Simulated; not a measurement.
Records of electronic-structure calculations.

**Tc of VCuNi in the AlB2 type from its phonons**

It takes space group P-6m2 (No. 187, hexagonal). Conventional cell: a = 4.005 Å, b = 4.005 Å, c = 2.389 Å, α = 90.00°, β = 90.00°, γ = 120.00°. V has 2 V at 2.39 Å and 6 Ni at 2.60 Å and 6 Cu at 2.60 Å nearest. Nearest to Cu lie 3 Ni at 2.31 Å and 2 Cu at 2.39 Å and 6 V at 2.60 Å. Ni has 3 Cu at 2.31 Å and 2 Ni at 2.39 Å and 6 V at 2.60 Å nearest. Farther neighbours are not listed.

- method: DFT LDA, scalar-relativistic, plane waves, PAW; PAW set soft_1
- program: unnamed code
- settings of one run: cutoff 420 eV, 6×6×9 k-mesh, Methfessel-Paxton occupations, smearing width 0.2 eV, 18×18×20 scattering mesh, 3×3×3 q-mesh, PAW set soft 1
- cost: 8 runs, 29 min in all on 4 threads of Arm Neoverse V2, shared host (the runs of this entry)
- notes: The structure was built from a prototype and need not be the compound’s stable phase. This run has no spin polarisation, although Ni and V can carry a moment. The program’s warnings: eigensolver not converged and phonon interpolation lacks quadrupole term. The resistivity is not converged: the component that moves most changes by 12 % between the two finest meshes at 300 K. The structure is a hand-built model. By the run’s own test λ is not converged in the fine mesh: it moves by 11 % between the two finest. The run’s transport test calls it not converged in the mesh; ρ(300 K) moves by 12 % in the component that moves most. In 2 of the runs shown, the last among them, the self-energy step met imaginary modes and the program fell back to plain Fourier phonons, a sign of a lattice near an instability that the q mesh may not hold. These meshes are coarse. The compound is a prototype filled by a generator; whether it can be made, and whether it orders so, was not tested. μ* is a typed number, phonons are harmonic, and spin fluctuations are left out; at μ* = 0.13 McMillan’s formula turns 1 % in λ into about 2.9 % in Tc.
- meshes: q 3×3×3, k 6×6×9, scattering 18×18×20
- coupling constant λ: 0.705
- log mean phonon energy ħω_log: 18.0 meV
- Allen–Dynes Tc at μ* = 0.1: 7.69 K
- Allen–Dynes Tc at μ* = 0.13: 5.88 K
- anisotropic Eliashberg Tc at μ* = 0.1: 9.35 K
- anisotropic Eliashberg Tc at μ* = 0.13: 7.43 K

In the last run (LDA, q 3×3×3, k 6×6×9, scattering 18×18×20), with λ = 0.71 and ħω_log = 18.0 meV, Tc at μ* = 0.13 is 5.7 K by McMillan's formula, 5.9 K by Allen and Dynes's and 7.4 K by the anisotropic Eliashberg equations. Raising μ* from 0.10 to 0.16 lowers the Allen–Dynes value from 7.7 to 4.3 K.

[Hosts, paths, dates, database ids (printed as entryN), source tags and the programs' standing remarks are cut or masked in the printed files.]
